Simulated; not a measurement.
**Photoemission of amorphous SiO**

Wanted: XPS lines and valence band of amorphous SiO, from a random start taken through short hot and cool dynamics.

Calculated with an electronic-structure code; DFT, PBE, plane-wave PAW, scalar-relativistic; PAW set soft_1.

Most raw output is cut from this account.

### Step 1. Starting point

The cell holds 36 atoms: 18 Si and 18 O. Cell: a = 8.494 Å, b = 8.494 Å, c = 8.494 Å, α = 90.0°, β = 90.0°, γ = 90.0°. How the cell was made: glass; density 2.15 g/cm³; hottest run set to 3400 K; random start, relaxed, three short dynamics runs, relaxed.

### Step 2. Relaxation

Random starting positions are first pushed apart, with loose settings.

input.yaml

```yaml
crystal:
  lattice:
    - [8.4942445963, 0.0, 0.0]
    - [0.0, 8.4942445963, 0.0]
    - [0.0, 0.0, 8.4942445963]
  atoms:
    - { symbol: Si, position: [0.9430561056, 0.5113275528, 0.9762437057] }
    - { symbol: Si, position: [0.0808360239, 0.607355832, 0.3764865844] }
    - { symbol: Si, position: [0.801901207, 0.1745278161, 0.8716352742] }
    - { symbol: Si, position: [0.5439414008, 0.9022150797, 0.4771535238] }
    - { symbol: Si, position: [0.4304962777, 0.7889467175, 0.9841529999] }
    - { symbol: Si, position: [0.1776925858, 0.6088516168, 0.7048647456] }
    - { symbol: Si, position: [0.4978675988, 0.493619834, 0.5002261893] }
    - { symbol: Si, position: [0.9585822861, 0.3499373998, 0.2237711468] }
[... 24 atom lines left out ...]
    - { symbol: O, position: [0.3300161758, 0.7864888272, 0.5010277564] }
    - { symbol: O, position: [0.0939821685, 0.6780842948, 0.9153741692] }
    - { symbol: O, position: [0.1645003764, 0.4370700823, 0.4320521764] }
    - { symbol: O, position: [0.5062684626, 0.5172032243, 0.0867779257] }
kpoints:
  mp_grid: { grid: [1, 1, 1] }
scf:
  occupations: { method: fermi_dirac, width: 0.1 }
  n_extra_bands: 24
hamiltonian:
  xc: pbe
  pseudopotentials: { kind: paw, paw: { folder: soft_1 } }
output:
  forces: true
basis:
  ecutwfc: 320
relax:
  f_tol: 0.2
  max_steps: 25
```

Run with:

```sh
$ dft run input.yaml --threads 8 --pin off --max-ram 23552MiB --backend cpu --events-out ev --progress --plain --runs-dir out
```

Wall time 26 s (8 threads of Arm Neoverse V2, shared host); peak memory 0.5 GiB.

The run stopped before the relaxation met all its tests.

The program's message: “Error: geometry relaxation did not converge after 25 steps: max|allowed force component| = 8.49e-1 eV/Å (threshold 2.0e-1). Raise `relax.max_steps` over both its present limit and 25, loosen `relax.f_ …”

### Step 3. Dynamics at 3400 K

A short run with the thermostat set to 3400 K, starting from rest and too brief to equilibrate, lets the random network rearrange; the cutoff and mesh are cut down, since only a plausible structure is wanted. It starts from the last accepted geometry of the run before, which hadn't met its force target.

input.yaml

```yaml
crystal:
  lattice:
    - [8.4942445963, 0.0, 0.0]
    - [0.0, 8.4942445963, 0.0]
    - [0.0, 0.0, 8.4942445963]
  atoms:
    - { symbol: Si, position: [0.99673937, 0.6353821, 0.88504162] }
    - { symbol: Si, position: [0.00404745, 0.71430083, 0.31438723] }
    - { symbol: Si, position: [0.83664144, 0.13538155, 0.87355914] }
    - { symbol: Si, position: [0.51693061, 0.85864798, 0.44211913] }
    - { symbol: Si, position: [0.49136129, 0.63232568, 1.03212215] }
    - { symbol: Si, position: [0.30942575, 0.63061594, 0.72026111] }
    - { symbol: Si, position: [0.59846876, 0.52301025, 0.57824942] }
    - { symbol: Si, position: [0.9393976, 0.37918039, 0.30054338] }
[... 24 atom lines left out ...]
    - { symbol: O, position: [0.33024585, 0.76755548, 0.57811886] }
    - { symbol: O, position: [0.09753557, 0.79972173, 0.93311017] }
    - { symbol: O, position: [0.06897565, 0.52572727, 0.3418424] }
    - { symbol: O, position: [0.43413466, 0.44141394, 0.02681027] }
kpoints:
  mp_grid: { grid: [1, 1, 1] }
scf:
  occupations: { method: fermi_dirac, width: 0.1 }
  n_extra_bands: 24
hamiltonian:
  xc: pbe
  pseudopotentials: { kind: paw, paw: { folder: soft_1 } }
output:
  forces: true
basis:
  ecutwfc: 320
md:
  timestep: 1.5
  n_steps: 495
  ensemble: nvt_langevin
  temperature: 3400
  seed: 1
```

Run time: 6 min. Hardware: 8 threads; peak memory 0.53 GiB; 39 min of CPU time.

The trajectory, sampled:

| time (fs) | T (K) | potential (meV/atom) |
| --- | --- | --- |
| 0.0 | 0 | 0.0 |
| 49.5 | 1807 | 123.2 |
| 99.0 | 1948 | 226.9 |
| 148.5 | 2667 | 305.0 |
| 198.0 | 3789 | 288.7 |
| 247.5 | 2449 | 433.3 |
| 297.0 | 3215 | 405.6 |
| 346.5 | 2646 | 460.2 |
| 396.0 | 2458 | 520.8 |
| 445.5 | 3602 | 473.8 |
| 495.0 | 2872 | 400.0 |
| 544.5 | 2568 | 428.6 |
| 594.0 | 2592 | 382.0 |
| 643.5 | 2477 | 479.6 |
| 693.0 | 3390 | 476.6 |
| 742.5 | 3761 | 584.9 |

Mean square displacement at the end: Si 4.0 Å², O 5.9 Å².

Positions (Å) and forces (eV/Å) at 742.5 fs:

```xyz
36
Lattice="8.494 0.000 0.000 0.000 8.494 0.000 0.000 0.000 8.494" Properties=species:S:1:pos:R:3:forces:R:3 pbc="T T T"
Si    8.401    5.633    5.559   -0.647    1.005   -0.295
Si    1.118    5.630    2.237    0.873   -2.316    1.990
Si    5.664    3.209    8.876   -2.544   -2.518   -1.739
Si    3.815    9.508    5.267    1.402    0.326   -2.532
Si    3.798    5.955    8.638    0.182   -1.032   -0.353
Si    3.268    5.219    5.406    0.188   -2.204    0.133
Si    5.579    6.824    5.413   -0.377   -4.093   -0.934
Si    4.685    5.197    3.045    0.899   -1.069    2.181
Si   -0.874   -0.114    9.303   -1.271    0.314    1.013
Si   -1.354    8.275    5.921    2.055    0.704   -0.683
Si    2.187    2.704   10.162   -0.303   -1.133   -3.480
Si    6.193    5.642   -0.688   -0.403    2.523    0.087
Si    0.973    3.323    6.632    1.836   -1.621    1.694
Si    5.411    2.552    2.592   -0.353   -0.560    1.958
Si    0.875    5.929    8.509   -8.578   -2.762    7.110
Si    7.570    2.713    4.364   -1.308   -2.017    0.858
Si    5.800   10.660    6.603    5.407    0.735    2.405
Si    1.750    7.941    4.619   -1.181   -0.339   -1.236
O    -2.341    0.057    9.882   -0.009    1.623    0.753
O     2.474    3.551    5.931   -0.227    3.506   -1.418
O     7.579   -1.849    0.824    2.104    0.896   -2.831
O     4.116   10.209    3.392    0.366   -0.236    2.400
O     2.133    2.822    8.452   -1.789    0.104    1.455
O     3.881    4.387    7.994    1.721    1.339    0.582
O     4.304   10.283    6.640   -4.272   -1.413   -2.121
O     6.283    8.886    7.258    1.940    1.518   -2.120
O     8.892    0.824    0.628   -1.148   -1.432    0.022
O     2.260    0.747    5.561   -0.445   -0.515   -0.226
O     7.673    0.694    4.588   -0.237    0.776    1.735
O    -1.807    4.417    8.790    1.065    0.893    0.839
O     2.096    6.615   -0.202   11.883    5.557   -1.690
O     4.616    8.024    5.032   -3.076    3.649   -0.493
O     2.160    6.489    5.470   -0.077   -1.048    0.569
O     0.306    5.188    7.316   -1.229   -2.825   -4.782
O     2.317    4.172    2.330   -3.449    0.093    1.315
O     3.719    5.638    1.836    1.002    3.573   -2.166
```

From the last frames. Table of pair distribution g(r) by r; read off at these points:

| r (Å) | Si–Si | Si–O | O–O |
| --- | --- | --- | --- |
| 0.04 | 0 | 0 | 0 |
| 0.19 | 0 | 0 | 0 |
| 0.33 | 0 | 0 | 0 |
| 0.48 | 0 | 0 | 0 |
| 0.71 | 0 | 0 | 0 |
| 0.85 | 0 | 0 | 0 |
| 1.00 | 0 | 0 | 0 |
| 1.15 | 0 | 0 | 0 |
| 1.30 | 0 | 0 | 0 |
| 1.45 | 0 | 0.602 | 0 |
| 1.60 | 0 | 6.05 | 0 |
| 1.75 | 0 | 2.82 | 0 |
| 1.97 | 0 | 1.11 | 0 |
| 2.12 | 0.113 | 0.846 | 0.338 |
| 2.27 | 0.493 | 0.197 | 0.493 |
| 2.42 | 0.781 | 0.0868 | 0.521 |
| 2.56 | 0.231 | 0.385 | 1.85 |
| 2.71 | 1.79 | 0.585 | 1.65 |
| 2.79 | 2.22 | 0.587 | 2.93 |
| 2.86 | 1.36 | 0.835 | 1.67 |
| 2.94 | 1.94 | 0.910 | 2.11 |
| 3.08 | 1.17 | 0.585 | 1.01 |
| 3.23 | 1.65 | 0.993 | 0.969 |
| 3.31 | 1.76 | 1.13 | 0.926 |
| 3.38 | 1.33 | 1.51 | 0.708 |
| 3.46 | 1.78 | 1.02 | 0.678 |
| 3.53 | 0.325 | 1.75 | 0.772 |
| 3.68 | 0.262 | 0.916 | 0.786 |
| 3.83 | 1.21 | 1.04 | 0.346 |
| 3.98 | 0.865 | 1.46 | 0.480 |
| 4.20 | 1.09 | 0.904 | 1.06 |
| 4.35 | 0.696 | 1.12 | 1.04 |
| 4.50 | 0.851 | 0.989 | 0.901 |
| 4.65 | 1.27 | 0.974 | 0.798 |
| 4.79 | 0.727 | 0.771 | 1.26 |
| 4.94 | 1.70 | 0.601 | 0.974 |
| 5.09 | 1.29 | 0.772 | 1.11 |
| 5.24 | 0.738 | 0.977 | 1.07 |
| 5.46 | 0.797 | 0.899 | 0.780 |
| 5.61 | 0.675 | 1.01 | 1.29 |
| 5.76 | 0.946 | 0.954 | 0.961 |
| 5.91 | 0.812 | 0.899 | 0.464 |

Beyond half the shortest lattice vector, 4.2 Å, g(r) counts periodic images.

A gap read on the k-mesh alone can miss the band edges.

Numbers from this step:

* free energy: -21643.3277 eV
* energy at zero smearing: -21643.1418 eV
* smearing term TS: 0.3719 eV
* Fermi energy: 4.208 eV
* symmetry operations: 1
* gap on the k-mesh: 0.1381 eV

### Step 4. Dynamics at 1870 K

A short run with the thermostat set to 1870 K, starting from rest and too brief to equilibrate, lets it settle further; the cutoff and mesh are cut down, since only a plausible structure is wanted.

input.yaml

```yaml
crystal:
  lattice:
    - [8.4942445963, 0.0, 0.0]
    - [0.0, 8.4942445963, 0.0]
    - [0.0, 0.0, 8.4942445963]
  atoms:
    - { symbol: Si, position: [0.9889738984, 0.6631655132, 0.6544751418] }
    - { symbol: Si, position: [0.131631393, 0.6627949736, 0.2633489763] }
    - { symbol: Si, position: [0.6668078007, 0.3778221335, 1.0449363269] }
    - { symbol: Si, position: [0.4491803862, 1.1192937622, 0.620033847] }
    - { symbol: Si, position: [0.4471585277, 0.701023573, 1.0169416082] }
    - { symbol: Si, position: [0.384672344, 0.6144617064, 0.6364269685] }
    - { symbol: Si, position: [0.6567876208, 0.8033857028, 0.6372088743] }
    - { symbol: Si, position: [0.5515333647, 0.6118199876, 0.3584483239] }
[... 24 atom lines left out ...]
    - { symbol: O, position: [0.2542573502, 0.7639619648, 0.6439470542] }
    - { symbol: O, position: [0.0360350599, 0.6107428467, 0.8612422948] }
    - { symbol: O, position: [0.272779635, 0.4911515366, 0.2743453919] }
    - { symbol: O, position: [0.4378701919, 0.663724272, 0.2161444576] }
kpoints:
  mp_grid: { grid: [1, 1, 1] }
scf:
  occupations: { method: fermi_dirac, width: 0.1 }
  n_extra_bands: 24
hamiltonian:
  xc: pbe
  pseudopotentials: { kind: paw, paw: { folder: soft_1 } }
output:
  forces: true
basis:
  ecutwfc: 320
md:
  timestep: 1.5
  n_steps: 396
  ensemble: nvt_langevin
  temperature: 1870
  seed: 1
```

Elapsed: 4.3 min, on 8 threads; peak memory 0.53 GiB; 29 min of CPU time.

Rows from the run:

| time (fs) | T (K) | potential (meV/atom) |
| --- | --- | --- |
| 0.0 | 0 | 0.0 |
| 39.0 | 2088 | -233.2 |
| 79.5 | 2576 | -228.8 |
| 118.5 | 2610 | -216.4 |
| 159.0 | 1994 | -269.1 |
| 198.0 | 2194 | -297.2 |
| 237.0 | 2210 | -309.7 |
| 277.5 | 2091 | -347.7 |
| 316.5 | 1641 | -355.3 |
| 357.0 | 2027 | -381.0 |
| 396.0 | 1671 | -343.8 |
| 435.0 | 1822 | -316.4 |
| 475.5 | 2054 | -411.5 |
| 514.5 | 1891 | -413.8 |
| 555.0 | 2085 | -448.4 |
| 594.0 | 1511 | -427.7 |

Mean square displacement at the end: Si 1.0 Å², O 1.5 Å².

Positions (Å) and forces (eV/Å) at 594.0 fs:

```xyz
36
Lattice="8.494 0.000 0.000 0.000 8.494 0.000 0.000 0.000 8.494" Properties=species:S:1:pos:R:3:forces:R:3 pbc="T T T"
Si    7.493    5.485    6.414   -0.359    0.917   -0.230
Si    1.489    4.482    3.040   -0.588   -0.087   -0.207
Si    4.345    3.278    9.608    0.705    0.176   -0.770
Si    3.610    9.621    5.276   -1.143    1.715    0.985
Si    3.324    6.064    8.894   -0.667   -0.476   -0.566
Si    2.706    5.918    5.866    0.730   -4.349   -1.069
Si    4.730    7.055    4.545   -0.573    1.891   -0.540
Si    3.760    5.325    3.583   -0.258   -0.193   -0.856
Si   -0.991    0.438    8.849    6.506    0.767   -0.862
Si   -1.149    8.870    5.656    0.150   -3.958   -2.670
Si    1.696    2.366    9.436   -2.050   -0.598   -0.462
Si    5.787    5.765    0.027   -0.568   -0.627   -1.072
Si    0.920    2.600    6.402   -0.170    5.850    3.117
Si    5.330    3.369    3.626   -1.252    0.304   -0.320
Si    0.344    6.103    9.124   -0.283    1.649    2.029
Si    6.928    3.071    6.387    0.026   -0.603    0.083
Si    5.160   10.115    7.798   -0.834    4.199    0.002
Si    0.493    7.176    4.661   -1.353   -0.509   -0.426
O    -2.441    0.907    8.911   -2.467   -0.633    1.715
O     1.913    4.299    5.477   -0.091    1.694    0.637
O     7.729   -1.039    0.892    0.823   -3.131    0.242
O     4.206   10.892    4.459    0.085   -0.240    1.216
O     1.418    3.198    7.998   -0.966   -2.331   -0.964
O     3.705    5.866    7.192   -0.683    0.705    0.541
O     4.550    9.120    6.676   -1.559   -0.054   -1.745
O     7.843    8.900    7.126    0.626   -0.046    4.314
O     8.669    1.395    1.100   -0.151    0.051   -0.897
O     1.983    1.581    5.993    4.183   -3.198   -2.242
O     6.844    1.789    5.198   -0.596    1.772   -1.688
O    -2.740    4.115    8.746   -0.717    1.141    1.446
O     1.789    6.892    0.401    1.546   -1.228    0.870
O     3.480    8.509    4.152    1.141   -2.409    0.513
O     1.745    7.188    5.762   -0.790    0.597    0.893
O     0.129    5.409    7.678   -0.446   -0.189    0.074
O     0.182    5.169    2.073    1.048    0.797   -1.923
O     3.080    4.406    0.733    0.999    0.634    0.836
```

From the last frames. Pair distribution g(r) against r; read off at these points:

| r (Å) | Si–Si | Si–O | O–O |
| --- | --- | --- | --- |
| 0.04 | 0 | 0 | 0 |
| 0.26 | 0 | 0 | 0 |
| 0.41 | 0 | 0 | 0 |
| 0.63 | 0 | 0 | 0 |
| 0.85 | 0 | 0 | 0 |
| 1.08 | 0 | 0 | 0 |
| 1.23 | 0 | 0 | 0 |
| 1.45 | 0 | 0 | 0 |
| 1.67 | 0 | 8.69 | 0 |
| 1.90 | 0 | 0.564 | 0 |
| 2.04 | 0 | 0 | 0 |
| 2.27 | 0.493 | 0.197 | 0 |
| 2.49 | 2.04 | 0.531 | 1.31 |
| 2.64 | 1.75 | 0 | 2.62 |
| 2.86 | 1.92 | 0.433 | 2.66 |
| 3.08 | 1.76 | 1.38 | 1.33 |
| 3.16 | 2.03 | 0.736 | 0.761 |
| 3.31 | 1.43 | 1.48 | 1.34 |
| 3.46 | 0.381 | 0.911 | 0.212 |
| 3.68 | 0.598 | 1.25 | 0.673 |
| 3.90 | 0.831 | 1.41 | 1.03 |
| 4.05 | 0.957 | 0.972 | 0.463 |
| 4.27 | 1.39 | 0.873 | 0.388 |
| 4.50 | 1.53 | 0.889 | 1.03 |
| 4.72 | 1.30 | 0.921 | 1.05 |
| 4.87 | 1.90 | 0.876 | 1.22 |
| 5.09 | 0.723 | 1.57 | 0.899 |
| 5.31 | 0.932 | 0.852 | 1.43 |
| 5.54 | 0.760 | 1.11 | 1.17 |
| 5.69 | 1.02 | 1.46 | 1.00 |
| 5.91 | 1.07 | 0.972 | 0.856 |

Beyond half the shortest lattice vector, 4.2 Å, g(r) counts periodic images.

This step gave:

- free energy: -21658.7254 eV
- energy at zero smearing: -21658.6773 eV
- smearing term TS: 0.09609 eV
- Fermi energy: 4.528 eV
- gap on the k-mesh: 0.5600 eV

### Step 5. Dynamics at 300 K

A short run with the thermostat set to 300 K, starting from rest and too brief to equilibrate, lets it settle further; the cutoff and mesh are cut down, since only a plausible structure is wanted.

input.yaml

```yaml
crystal:
  lattice:
    - [8.4942445963, 0.0, 0.0]
    - [0.0, 8.4942445963, 0.0]
    - [0.0, 0.0, 8.4942445963]
  atoms:
    - { symbol: Si, position: [0.8821305168, 0.6457721942, 0.7551322211] }
    - { symbol: Si, position: [0.1753464561, 0.5275950864, 0.3579437253] }
    - { symbol: Si, position: [0.5114909227, 0.3859138069, 1.13113605] }
    - { symbol: Si, position: [0.4250514183, 1.1326788331, 0.6210923053] }
    - { symbol: Si, position: [0.391301289, 0.713879166, 1.0470091078] }
    - { symbol: Si, position: [0.3185561637, 0.6967572198, 0.6905813438] }
    - { symbol: Si, position: [0.5568185553, 0.8305302357, 0.5351198002] }
    - { symbol: Si, position: [0.4426956739, 0.6268444014, 0.421811041] }
[... 24 atom lines left out ...]
    - { symbol: O, position: [0.2054271725, 0.8461976955, 0.6783536164] }
    - { symbol: O, position: [0.015212771, 0.6367308961, 0.9039195096] }
    - { symbol: O, position: [0.0214190409, 0.6085190562, 0.2439960526] }
    - { symbol: O, position: [0.3625525101, 0.5187109765, 0.0862994597] }
kpoints:
  mp_grid: { grid: [1, 1, 1] }
scf:
  occupations: { method: fermi_dirac, width: 0.1 }
  n_extra_bands: 24
hamiltonian:
  xc: pbe
  pseudopotentials: { kind: paw, paw: { folder: soft_1 } }
output:
  forces: true
basis:
  ecutwfc: 320
md:
  timestep: 1.5
  n_steps: 264
  ensemble: nvt_langevin
  temperature: 300
  seed: 1
```

Elapsed: 2.5 min, on 8 threads; peak memory 0.53 GiB.

The trajectory, sampled:

| time (fs) | T (K) | potential (meV/atom) |
| --- | --- | --- |
| 0.0 | 0 | 0.0 |
| 27.0 | 952 | -135.4 |
| 52.5 | 846 | -143.3 |
| 79.5 | 691 | -162.7 |
| 105.0 | 524 | -167.9 |
| 132.0 | 539 | -183.3 |
| 159.0 | 594 | -213.6 |
| 184.5 | 554 | -223.0 |
| 211.5 | 546 | -236.8 |
| 237.0 | 501 | -248.8 |
| 264.0 | 603 | -271.6 |
| 291.0 | 506 | -271.9 |
| 316.5 | 466 | -287.5 |
| 343.5 | 424 | -295.2 |
| 369.0 | 427 | -300.2 |
| 396.0 | 385 | -300.8 |

Mean square displacement at the end: Si 0.80 Å², O 0.60 Å².

Positions (Å) and forces (eV/Å) at 396.0 fs:

```xyz
36
Lattice="8.494 0.000 0.000 0.000 8.494 0.000 0.000 0.000 8.494" Properties=species:S:1:pos:R:3:forces:R:3 pbc="T T T"
Si    7.077    5.217    6.381   -0.427    0.001    1.758
Si   -0.898    4.640    3.597    0.114   -0.595   -0.757
Si    4.945    3.538    9.576   -0.846    0.777   -0.884
Si    3.880   10.343    5.292   -0.268   -1.276    1.224
Si    3.224    5.814    9.428   -0.289    0.191    0.022
Si    2.729    5.643    5.246   -0.800    0.435    0.559
Si    5.011    7.509    4.818   -1.706    0.843    0.200
Si    3.996    6.023    3.229   -0.015    0.279    0.384
Si   -0.962   -0.070    8.774   -1.330    0.285    0.048
Si   -1.281    8.327    5.647    0.025    0.305    0.536
Si    1.392    1.922    9.596    0.572    0.084    0.505
Si    5.039    6.052   -0.787   -0.251    0.659   -0.253
Si    1.403    2.991    6.536    0.690   -0.049    0.494
Si    5.223    4.105    3.410    1.178   -0.158   -0.311
Si    0.063    5.696    9.231   -0.961   -0.506    0.733
Si    7.464    2.775    6.184    0.637   -0.202    0.246
Si    5.677   10.383    7.964    0.544    0.334    0.369
Si   -0.332    6.467    4.834    1.732   -0.170   -1.013
O    -2.582    0.418    8.758    1.158    0.622    0.121
O     2.268    4.474    6.325   -0.331   -0.888   -0.062
O     7.507   -1.504    1.004    1.011   -1.711    0.352
O     4.494   11.449    4.349    0.893    1.422   -0.413
O     1.806    2.308    8.038   -0.690    0.593   -0.800
O     3.936    6.448    6.213    0.576    0.165   -0.584
O     4.664   10.060    6.738   -0.973    0.533   -0.601
O     7.883    8.280    7.204    0.070    0.204   -1.451
O     8.624    0.831    1.059   -0.329    0.421   -0.181
O     2.294    2.067    5.488   -0.512   -0.022   -0.015
O     7.294    1.434    5.109   -0.170    0.155    0.144
O    -2.855    4.725    8.512   -0.342   -1.302    1.081
O     1.630    6.253    0.781   -0.861   -0.450   -0.243
O     4.082    8.940    4.552    0.860   -2.551   -0.350
O     1.358    6.509    4.999   -0.058    0.371   -0.229
O    -0.373    5.045    7.770    0.593    0.330    0.107
O    -0.209    4.552    1.999   -0.158    1.178   -0.652
O     3.318    4.143    1.008    0.667   -0.309   -0.083
```

From the last frames. Table of pair distribution g(r) by r; read off at these points:

| r (Å) | Si–Si | Si–O | O–O |
| --- | --- | --- | --- |
| 0.04 | 0 | 0 | 0 |
| 0.19 | 0 | 0 | 0 |
| 0.33 | 0 | 0 | 0 |
| 0.48 | 0 | 0 | 0 |
| 0.71 | 0 | 0 | 0 |
| 0.85 | 0 | 0 | 0 |
| 1.00 | 0 | 0 | 0 |
| 1.15 | 0 | 0 | 0 |
| 1.30 | 0 | 0 | 0 |
| 1.45 | 0 | 0 | 0 |
| 1.60 | 0 | 5.06 | 0 |
| 1.75 | 0 | 5.89 | 0 |
| 1.97 | 0 | 0 | 0 |
| 2.12 | 0 | 0 | 0 |
| 2.27 | 2.36 | 0 | 0 |
| 2.42 | 3.38 | 0 | 0 |
| 2.56 | 1.23 | 0 | 4.24 |
| 2.71 | 0 | 0 | 3.44 |
| 2.86 | 0.680 | 0.618 | 1.11 |
| 3.08 | 0.426 | 0.612 | 0.745 |
| 3.23 | 3.10 | 1.28 | 0.581 |
| 3.38 | 0.354 | 1.79 | 0.885 |
| 3.53 | 0 | 1.18 | 1.06 |
| 3.68 | 0.636 | 0.823 | 1.42 |
| 3.83 | 1.62 | 1.52 | 0.587 |
| 3.98 | 0.769 | 1.36 | 0.736 |
| 4.20 | 1.32 | 1.35 | 0.632 |
| 4.27 | 1.69 | 1.19 | 0.554 |
| 4.35 | 1.07 | 1.27 | 0.616 |
| 4.50 | 1.35 | 0.901 | 0.876 |
| 4.65 | 1.31 | 1.42 | 1.36 |
| 4.79 | 1.01 | 0.639 | 1.04 |
| 4.94 | 1.41 | 0.943 | 1.14 |
| 5.09 | 0.918 | 0.977 | 1.37 |
| 5.24 | 1.94 | 0.839 | 0.977 |
| 5.46 | 0.628 | 1.12 | 0.696 |
| 5.61 | 1.25 | 1.18 | 0.724 |
| 5.76 | 1.19 | 1.05 | 0.794 |
| 5.91 | 0.566 | 1.02 | 0.551 |

Beyond half the shortest lattice vector, 4.2 Å, g(r) counts periodic images.

This step gave:

- free energy: -21669.5525 eV
- energy at zero smearing: -21669.5491 eV
- smearing term TS: 0.006831 eV
- Fermi energy: 4.696 eV
- gap by band count: 1.204 eV

(Continued in part 2 of 3.)

[Logs are printed without paths, hosts, clocks, repeated set-up lines and the standing remarks that a program may print on its own settings, such as how far it seeks lower states.]

[Hosts, paths, dates, database ids (printed as entryN), source tags and the programs' standing remarks are cut or masked in the printed files.]

[Maps of the electrostatic potential energy from the program leave out the sawtooth potential of an applied field or a dipole correction, so their vacuum need not be flat; work functions include it.]
